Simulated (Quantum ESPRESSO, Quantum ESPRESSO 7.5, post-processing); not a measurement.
## Ga2S2, 1 layer, stepped through the field along the normal

Aim: how the results for Ga2S2, 1 layer change with the field along the normal.

Method: plane-wave DFT, PBE, GBRV ultrasoft pseudopotentials (geometry by pw.x at PBE-D3(BJ), GBRV ultrasoft), in Quantum ESPRESSO 7.5.

Report form: the programs' logs are mostly left out.

## 1. The structure

The cell holds 4 atoms: 2 S and 2 Ga. Cell: a = 3.588 Å, b = 3.588 Å, c = 21.439 Å, α = 90.0°, β = 90.0°, γ = 120.0°. It derives from Ga2S2. Vacuum lies along c.

Set-up: Cell and atoms are relaxed without a field with a D3(BJ) correction and then held. Sawtooth field with dipole correction, 17 Å of vacuum in the starting cell, Fermi-Dirac smearing of 0.002 Ry; bands along a path at each field.

Members -0.05, 0.1, -0.1, 0.2, -0.2, 0.3 and -0.3 took the same steps and show in the table alone.

## 2. Variable-cell relaxation of the reference

What the set-up leaves free in this member is relaxed.

Contents of ref.relax.in:

```
&control
  prefix = 'ref.relax'
  outdir = './out'
  pseudo_dir = './pseudo'
  nstep = 80
  forc_conv_thr = 0.0004
  calculation = 'vc-relax'
  etot_conv_thr = 1e-06
/
&system
  ibrav = 0
  nat = 4
  ntyp = 2
  ecutwfc = 50
  ecutrho = 250
  vdw_corr = 'grimme-d3'
  dftd3_version = 4
  occupations = 'smearing'
  smearing = 'fd'
  degauss = 0.004
/
&electrons
  conv_thr = 1e-09
  mixing_beta = 0.4
  electron_maxstep = 120
  mixing_mode = 'plain'
/
&ions
/
&cell
  cell_dofree = '2Dxy'
  press_conv_thr = 0.3
/
ATOMIC_SPECIES
  S   32.0600  s_pbe_v1.4.uspp.F.UPF
  Ga  69.7230  ga_pbe_v1.4.uspp.F.UPF
CELL_PARAMETERS angstrom
  3.58800000000000 0.00000000000000 0.00000000000000
  -1.79400000000000 3.10729914877857 0.00000000000000
  0.00000000000000 0.00000000000000 21.43875161038084
ATOMIC_POSITIONS crystal
  S   0.333333333300 0.666666666700 0.396478309674
  Ga  0.000000000000 0.000000000000 0.443093701435
  Ga  0.000000000000 0.000000000000 0.556906298565
  S   0.333333333300 0.666666666700 0.603521690326
K_POINTS automatic
  12 12 1 0 0 0
```

The run is started by

```
OMP_NUM_THREADS=1 mpirun -n 4 pw.x -nk 4 -in ref.relax.in > ref.relax.out
```

It took 7.8 min on 4 MPI ranks of Arm Neoverse V1, shared host; peak memory 0.87 GiB; 31 min of CPU time.

Step by step:

```tsv
step	energy less that of the first step (eV)	largest force (eV/Å)	volume (Å³)
1	0.0000	0.8490	239.02
2	-0.0428	0.5443	239.92
3	-0.0625	0.2628	240.96
4	-0.0680	0.2857	241.26
5	-0.0739	0.2302	241.46
6	-0.0796	0.0959	241.58
7	-0.0808	0.0076	241.41
8	-0.0812	0.0272	241.15
9	-0.0815	0.0407	240.84
10	-0.0819	0.0461	240.39
11	-0.0823	0.0389	239.71
12	-0.0825	0.0171	239.13
13	-0.0825	0.0065	239.10
14	-0.0825	0.0064	239.10
```

```tsv
cell as run	before	after	change
a (Å)	3.588	3.589	+0.0 %
b (Å)	3.588	3.589	+0.0 %
```

The atoms that moved most (Å, along periodic axes as changes of fractional coordinates times the final cell, across vacuum about the mean position):

```tsv
atom	dx	dy	dz	length
S1	0.000	0.000	-0.101	0.101
S4	0.000	0.000	0.101	0.101
Ga3	0.000	0.000	0.006	0.006
Ga2	0.000	0.000	-0.006	0.006
```

 The last row is no step: it is a fresh SCF in the final cell with a new plane-wave basis, -0 meV from the row before.

Read from the output:

| Item | Value |
| --- | --- |
| free energy | -11961.2527 eV |
| Fermi energy | -0.4572 eV |

## 3. SCF with pw.x, 0 V/Å

The self-consistent run of this member.

Level of this step: plane-wave DFT, PBE, GBRV ultrasoft pseudopotentials (Quantum ESPRESSO 7.5).

Contents of m0.scf.in:

```
&control
  prefix = 'm0.scf'
  outdir = './out'
  pseudo_dir = './pseudo'
  calculation = 'scf'
  tprnfor = .true.
  tefield = .true.
  dipfield = .true.
/
&system
  ibrav = 0
  nat = 4
  ntyp = 2
  ecutwfc = 40
  ecutrho = 200
  occupations = 'smearing'
  smearing = 'fd'
  degauss = 0.002
  edir = 3
  emaxpos = 0.97
  eopreg = 0.04
  eamp = 0.0
  nbnd = 31
/
&electrons
  conv_thr = 1e-09
  mixing_beta = 0.4
  electron_maxstep = 120
  mixing_mode = 'plain'
/
ATOMIC_SPECIES
  S   32.0600  s_pbe_v1.4.uspp.F.UPF
  Ga  69.7230  ga_pbe_v1.4.uspp.F.UPF
CELL_PARAMETERS angstrom
  3.58858156300000 0.00000000000000 0.00000000000000
  -1.79429078100000 3.10780279700000 0.00000000000000
  0.00000000000000 0.00000000000000 21.43875161000000
ATOMIC_POSITIONS crystal
  S   0.333333333300 0.666666666700 0.391748752300
  Ga  0.000000000000 0.000000000000 0.442827948500
  Ga  0.000000000000 0.000000000000 0.557172051500
  S   0.333333333300 0.666666666700 0.608251247700
K_POINTS automatic
  12 12 1 0 0 0
```

The run is started by

```
OMP_NUM_THREADS=1 mpirun -n 4 pw.x -nk 4 -in m0.scf.in > m0.scf.out
```

Wall time 2.1 min (4 MPI ranks); peak memory 0.64 GiB; 8.6 min of CPU time.

This step gave:

| Quantity | Value |
| --- | --- |
| free energy | -11960.3560 eV |
| Fermi energy | -0.397 eV |
| dipole along the normal | 0 e·Å |
| valence top, on the run's zero | -1.762 eV |
| conduction bottom, on the run's zero | 0.7918 eV |
| gap by band count | 2.554 eV |

## 4. Potential by pp.x, 0 V/Å

plot_num = 11 writes the bare and Hartree potential, from which vacuum levels or, in a crystal, the mean potential are read.

Contents of m0.pot.in:

```
&inputpp
  prefix = 'm0.scf'
  outdir = './out'
  filplot = 'm0.pot.dat'
  plot_num = 11
/
```

The run is started by

```
OMP_NUM_THREADS=1 mpirun -n 4 pp.x -in m0.pot.in > m0.pot.out
```

Run time: 1.1 s. Hardware: 4 MPI ranks; peak memory 0.1 GiB.

Numbers from this step:

```
slope of the potential above                                          : 2.65e-5 eV/Å
upper vacuum line continued to the top atoms, over the valence top    : 6.272 eV
slope of the potential below                                          : -2.09e-5 eV/Å
lower vacuum line continued to the bottom atoms, over the valence top : 6.273 eV
vacuum level at the upper face over the valence top of the mesh       : 6.273 eV
vacuum level at the lower face over the valence top of the mesh       : 6.273 eV
```

Electrostatic potential energy of an electron, with the sawtooth; zero at the highest filled level of the SCF mesh. The potential energy, planar mean by z:

z (Å), potential energy, planar mean (eV) and a bar from the least value:
```
        0        6.3 ##############################
        1        6.3 ##############################
        2        6.3 ##############################
        3        6.3 ##############################
        4        6.3 ##############################
        5        6.3 ##############################
        6        6.2 ##############################
        7        5.7 #############################
        8       -4.3 ###########
        9       -8.3 ####
       10       -3.3 #############
       11        2.0 ######################
       12       -8.4 ###
       13      -10.3 
       14        4.1 ##########################
       15        6.2 ##############################
       16        6.3 ##############################
       17        6.3 ##############################
       18        6.3 ##############################
       19        6.3 ##############################
       20        6.3 ##############################
       21        6.3 ##############################
```

## 5. Band structure, 0 V/Å

Bands along a path place the edges.

m0.bands.in is the input of step 3 with these lines changed:

```diff
@@ -1,7 +1,6 @@
 &control
-  prefix = 'm0.scf'
+  prefix = 'm0.bands'
   outdir = './out'
   pseudo_dir = './pseudo'
-  calculation = 'scf'
-  tprnfor = .true.
+  calculation = 'bands'
   tefield = .true.
@@ -25,6 +24,6 @@
 &electrons
-  conv_thr = 1e-09
+  conv_thr = 1e-07
   mixing_beta = 0.4
   electron_maxstep = 120
-  mixing_mode = 'plain'
+  mixing_mode = 'local-TF'
 /
@@ -42,3 +41,7 @@
   S   0.333333333300 0.666666666700 0.608251247700
-K_POINTS automatic
-  12 12 1 0 0 0
+K_POINTS crystal_b
+4
+  0.0000000000 0.0000000000 0.0000000000 10
+  0.5000000000 0.0000000000 0.0000000000 10
+  0.3333333333 0.3333333333 0.0000000000 10
+  0.0000000000 0.0000000000 0.0000000000 1
```

The run is started by

```
cp -r out/m0.scf.save out/m0.bands.save
cp out/m0.scf.xml out/m0.bands.xml
OMP_NUM_THREADS=1 mpirun -n 4 pw.x -nk 4 -in m0.bands.in > m0.bands.out
```

It took 37 s on 4 MPI ranks; peak memory 0.37 GiB; 2.5 min of CPU time.

Read from the output:

| Quantity | Value |
| --- | --- |
| valence top, on the run's zero | -1.759 eV |
| conduction bottom, on the run's zero | 0.7916 eV |
| gap by band count | 2.550 eV |

Band numbers count within the set of bands kept for display. The electronic bands at the labelled points (eV, zero at the highest filled level of the SCF mesh; v1 is the highest filled band, c1 the lowest empty one):

```tsv
point	v4	v3	v2	v1	c1	c2	c3	c4
Γ	-0.80	-0.70	-0.70	-0.11	2.63	3.70	5.42	5.42
halfway	-2.28	-1.53	-1.36	-0.10	3.24	3.58	5.58	5.60
M	-2.09	-1.88	-1.82	-1.19	2.55	2.80	4.64	4.87
halfway	-2.92	-2.45	-1.66	-1.18	3.00	3.51	5.11	5.51
K	-3.71	-2.18	-1.55	-1.34	2.75	3.89	5.00	5.80
halfway	-2.22	-2.17	-1.95	-0.15	3.77	4.02	5.02	6.07
Γ	-0.80	-0.70	-0.70	-0.11	2.63	3.70	5.42	5.42
```

Along this path the valence top lies between K and Γ and the conduction bottom at M.

## 6. Ground state, 0.05 V/Å

m1.scf.in is the input of step 3 with these lines changed:

```diff
@@ -1,3 +1,3 @@
 &control
-  prefix = 'm0.scf'
+  prefix = 'm1.scf'
   outdir = './out'
@@ -21,3 +21,3 @@
   eopreg = 0.04
-  eamp = 0.0
+  eamp = 0.00097235
   nbnd = 31
@@ -29,2 +29,3 @@
   mixing_mode = 'plain'
+  startingpot = 'file'
 /
```

The run is started by

```
cp -r out/m0.scf.save out/m1.scf.save
OMP_NUM_THREADS=1 mpirun -n 4 pw.x -nk 4 -in m1.scf.in > m1.scf.out
```

Elapsed: 98 s, on 4 MPI ranks; peak memory 0.79 GiB.

Read from the output:

| Quantity | Value |
| --- | --- |
| free energy | -11960.3565 eV |
| Fermi energy | -0.3911 eV |
| dipole along the normal | 0.01949 e·Å |
| valence top, on the run's zero | -1.754 eV |
| conduction bottom, on the run's zero | 0.7991 eV |
| gap by band count | 2.553 eV |

## 7. Ground state, 0.4 V/Å

m9.scf.in is the input of step 6 with these lines changed:

```diff
@@ -1,3 +1,3 @@
 &control
-  prefix = 'm1.scf'
+  prefix = 'm9.scf'
   outdir = './out'
@@ -21,3 +21,3 @@
   eopreg = 0.04
-  eamp = 0.00097235
+  eamp = 0.00777876
   nbnd = 31
```

The run is started by

```
cp -r out/m0.scf.save out/m9.scf.save
OMP_NUM_THREADS=1 mpirun -n 4 pw.x -nk 4 -in m9.scf.in > m9.scf.out
```

Wall time 1.8 min (4 MPI ranks); peak memory 0.79 GiB.

Read from the output:

| Item | Value |
| --- | --- |
| free energy | -11960.3872 eV |
| Fermi energy | -0.4176 eV |
| dipole along the normal | 0.1561 e·Å |
| valence top, on the run's zero | -1.708 eV |
| conduction bottom, on the run's zero | 0.8382 eV |
| gap by band count | 2.546 eV |

## 8. Self-consistent run, -0.4 V/Å

m10.scf.in is the input of step 7 with these lines changed:

```diff
@@ -1,3 +1,3 @@
 &control
-  prefix = 'm9.scf'
+  prefix = 'm10.scf'
   outdir = './out'
@@ -21,3 +21,3 @@
   eopreg = 0.04
-  eamp = 0.00777876
+  eamp = -0.00777876
   nbnd = 31
```

The run is started by

```
cp -r out/m0.scf.save out/m10.scf.save
OMP_NUM_THREADS=1 mpirun -n 4 pw.x -nk 4 -in m10.scf.in > m10.scf.out
```

Run time: 1.8 min. Hardware: 4 MPI ranks; peak memory 0.72 GiB; 7.4 min of CPU time.

Read from the output:

```
Fermi energy                         : -0.5383 eV
dipole along the normal              : -0.1561 e·Å
valence top, on the run's zero       : -1.829 eV
conduction bottom, on the run's zero : 0.7174 eV
```

## 9. The series side by side

The series in one table, energies over the lowest:

```tsv
the field along the normal	dipole (e Å)	gap along the path (eV)	upper vacuum line at the top atoms, over the zero (eV)	lower vacuum line at the bottom atoms, over the zero (eV)	energy (eV)
-0.4 V/Å	-0.1561	2.543	6.62	5.944	0.0000
-0.3 V/Å	-0.117	2.546	6.531	6.025	0.0137
-0.2 V/Å	-0.07801	2.548	6.444	6.106	0.0234
-0.1 V/Å	-0.03897	2.55	6.357	6.189	0.0293
-0.05 V/Å	-0.01949	2.55	6.315	6.231	0.0307
0 V/Å	0	2.55	6.272	6.273	0.0312
0.05 V/Å	0.01949	2.55	6.231	6.315	0.0307
0.1 V/Å	0.03897	2.55	6.189	6.357	0.0293
0.2 V/Å	0.07801	2.548	6.106	6.444	0.0234
0.3 V/Å	0.117	2.546	6.025	6.531	0.0137
0.4 V/Å	0.1561	2.543	5.944	6.62	0.0000
```

## 10. A check by hand

4πα/A = 180.95 × 0.3897 e Å²/V / 11.153 Å² = 6.32 Å.

In linear response the energy changes by −(p₀ + p)E/2: at 0.2 V/Å, −(0.0000 + 0.0780) × 0.2/2 = -0.0078 eV; the runs give -0.0078 eV.

## 11. Summary of results

```
4πα/A from the weak fields                                                       : 6.32 Å
gap along the path, at -0.4 V/Å and at 0.4 V/Å                                   : 2.54, 2.54 eV
upper vacuum line at the top atoms, over the zero, at -0.4 V/Å and at 0.4 V/Å    : 6.62, 5.94 eV
lower vacuum line at the bottom atoms, over the zero, at -0.4 V/Å and at 0.4 V/Å : 5.94, 6.62 eV
```

The series holds 11 members; 4πα/A from the weak fields: 6.32 Å (PBE, GBRV ultrasoft). The strongest fields leave the weak-field line by 0.1 % of the induced dipole. From -0.4 V/Å to 0.4 V/Å the gap along the path stays within 0.008 eV. From -0.4 V/Å to 0.4 V/Å the upper vacuum line at the top atoms, over the zero falls from 6.62 to 5.94 eV. From -0.4 V/Å to 0.4 V/Å the lower vacuum line at the bottom atoms, over the zero rises from 5.94 to 6.62 eV. Ions are held; semilocal gaps are too small; in strong fields empty levels can belong to the vacuum.

[Logs are printed without paths, hosts, clocks, repeated set-up lines and the standing remarks that a program may print on its own settings, such as how far it seeks lower states.]

[Hosts, paths, dates, database ids (printed as entryN), source tags and the programs' standing remarks are cut or masked in the printed files.]

[Maps of the electrostatic potential energy from the unnamed code leave out the sawtooth potential of an applied field or a dipole correction, so their vacuum need not be flat; planar profiles and work functions include it.]
